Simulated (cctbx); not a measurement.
**Which space group?**

Cell: a = 8.8890 Å, b = 8.8890 Å, c = 3.6330 Å, α = 90.00°, β = 90.00°, γ = 120.00°. Expected content of the cell: Lu1 Nd1 Ni12 P7.

The data are simulated with cctbx, not measured: Cu Kα, λ = 1.54184 Å, to d = 0.8 Å, 80 % of the full sphere, strongest reflection 40000 counts, noise from counting, a 3 % proportional error and a noise floor of 4 counts (s.d.); no absorption.

Tests on the unmerged data give:

```text
1643 reflections to d = 0.801 A
centring   violations  <I/sigma> of those
    A        834 of   842     19.1
    B        829 of   835     19.1
    C        787 of   795     19.6
    I        829 of   837     19.1
    R       1094 of  1102     19.3
    F       1225 of  1236     19.3
Laue class    unique    Rint  (classes that these axes allow; Friedel mates merged)
P -1              978   0.048
P 1 1 2/m         593   0.048
P -3              342   0.049
P -3 1 m          195   0.051
P -3 m 1          208   0.051
P 6/m             201   0.051
P 6/m m m         131   0.052
space group    extra absences  I>4sigma  <I/sigma>
P 6 2 2                 0          0         -  acentric
P 6 m m                 0          0         -  acentric
P -6 m 2                0          0         -  acentric
P -6 2 m                0          0         -  acentric
P 6/m m m               0          0         -  centric
Wilson B = 1.64 A^2   <|E^2-1|> = 0.668 (0.968 centric, 0.736 acentric)   E^2>4: 0.0 %
shell (A)         n   <I/sigma>
 7.70 - 1.60     23     46.5
 1.60 - 1.27     16     67.1
 1.27 - 1.11     18     55.6
 1.11 - 1.01     16     41.7
 1.01 - 0.94     15     41.9
 0.94 - 0.88     13     48.8
 0.88 - 0.84     17     50.3
 0.84 - 0.80     13     31.1
```

**Question.** What are the lattice type, the Laue class and the likely space group?

Every centring test has many violations, so the lattice is primitive.

Rint stays low (0.048 to 0.052) up to P 6/m m m, the highest class in these axes.

5 settings pass the absence test. No glide or screw absences show, which leaves P 6 2 2, P 6 m m, P -6 m 2, P -6 2 m and P 6/m m m.

⟨|E²−1|⟩ = 0.668 leans to a non-centrosymmetric structure, or to twinning, which lowers it. The Wilson B of 1.64 Å² means U ≈ 0.0208 Å².

The true group is P-6 (no. 174), Laue class 6/m, non-centrosymmetric. It isn't in the list: the twinning raises the apparent Laue symmetry.

The crystal is twinned by the law (0 1 0 1 0 0 0 0 -1) with a minor fraction of 0.5; Rint in the higher class falls towards the noise as the fraction nears 1/2.

This is a model crystal, built by substitution and not relaxed, with assumed displacement parameters.

Run time: 0.21 s on 1 thread of Arm Neoverse V2, shared host (cctbx, space-group search, NdLuNi12P7).

[Logs are printed without paths, hosts, clocks, repeated set-up lines and the standing remarks that a program may print on its own settings, such as how far it seeks lower states.]
